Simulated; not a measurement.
Computed results, one entry a study.

```
! title: I(V) of Ag(111) / 4.0 Å vacuum / Pt(111)
! method: plane-wave DFT, PBE, PAW files; density and current solved under bias between two reservoirs (Landauer), atoms on ideal sites (and 1 further level or step)
! program: unnamed code
! settings of one run: cutoff 420 eV, 8×8×1 k-mesh, Fermi-Dirac occupations, smearing width 0.1 eV, left face Ag(111), right face Pt(111), gap 4 A, plane to plane
! cost: 1 run, 10 min in all on 4 threads of Arm Neoverse V2, shared host (the runs of this entry)
! notes: The program’s warnings: xc potential rough in thin density. On every other k-point the current differs by up to 6.2 % (at -0.3 V), a sign, though no proof, that the mesh serves. Spin-orbit coupling is left out, which matters for Pt.
! conductance at 0 V: 2.8e14 S/m²
! current density at -0.6 V: -1.76e14 A/m²
! current density at -0.3 V: -8.85e13 A/m²
! current density at 0.3 V: 7.93e13 A/m²
! current density at 0.6 V: 1.49e14 A/m²
! voltage drop at 0.6 V: 0.531 V
CELL_PARAMETERS angstrom
2.88938 0.00000 0.00000
-1.44469 2.50228 0.00000
0.00000 0.00000 64.53463
ATOMIC_POSITIONS crystal
Ag 0.00000 0.00000 0.10847
Ag 0.33333 0.66667 0.14503
Ag 0.66667 0.33333 0.18158
Ag 0.00000 0.00000 0.21814
Ag 0.33333 0.66667 0.25470
Ag 0.66667 0.33333 0.29125
Ag 0.00000 0.00000 0.32781
Ag 0.33333 0.66667 0.36437
Ag 0.66667 0.33333 0.40092
Ag 0.00000 0.00000 0.43748
Ag 0.33333 0.66667 0.47404
Pt 0.00000 0.00000 0.53602
Pt 0.33333 0.66667 0.56834
Pt 0.66667 0.33333 0.60066
Pt 0.00000 0.00000 0.63298
Pt 0.33333 0.66667 0.66530
Pt 0.66667 0.33333 0.69761
Pt 0.00000 0.00000 0.72993
Pt 0.33333 0.66667 0.76225
Pt 0.66667 0.33333 0.79457
Pt 0.00000 0.00000 0.82689
Pt 0.33333 0.66667 0.85921
Pt 0.66667 0.33333 0.89153
```

[Logs are printed without paths, hosts, clocks, repeated set-up lines and the standing remarks that a program may print on its own settings, such as how far it seeks lower states.]

[Hosts, paths, dates, database ids (printed as entryN), source tags and the programs' standing remarks are cut or masked in the printed files.]
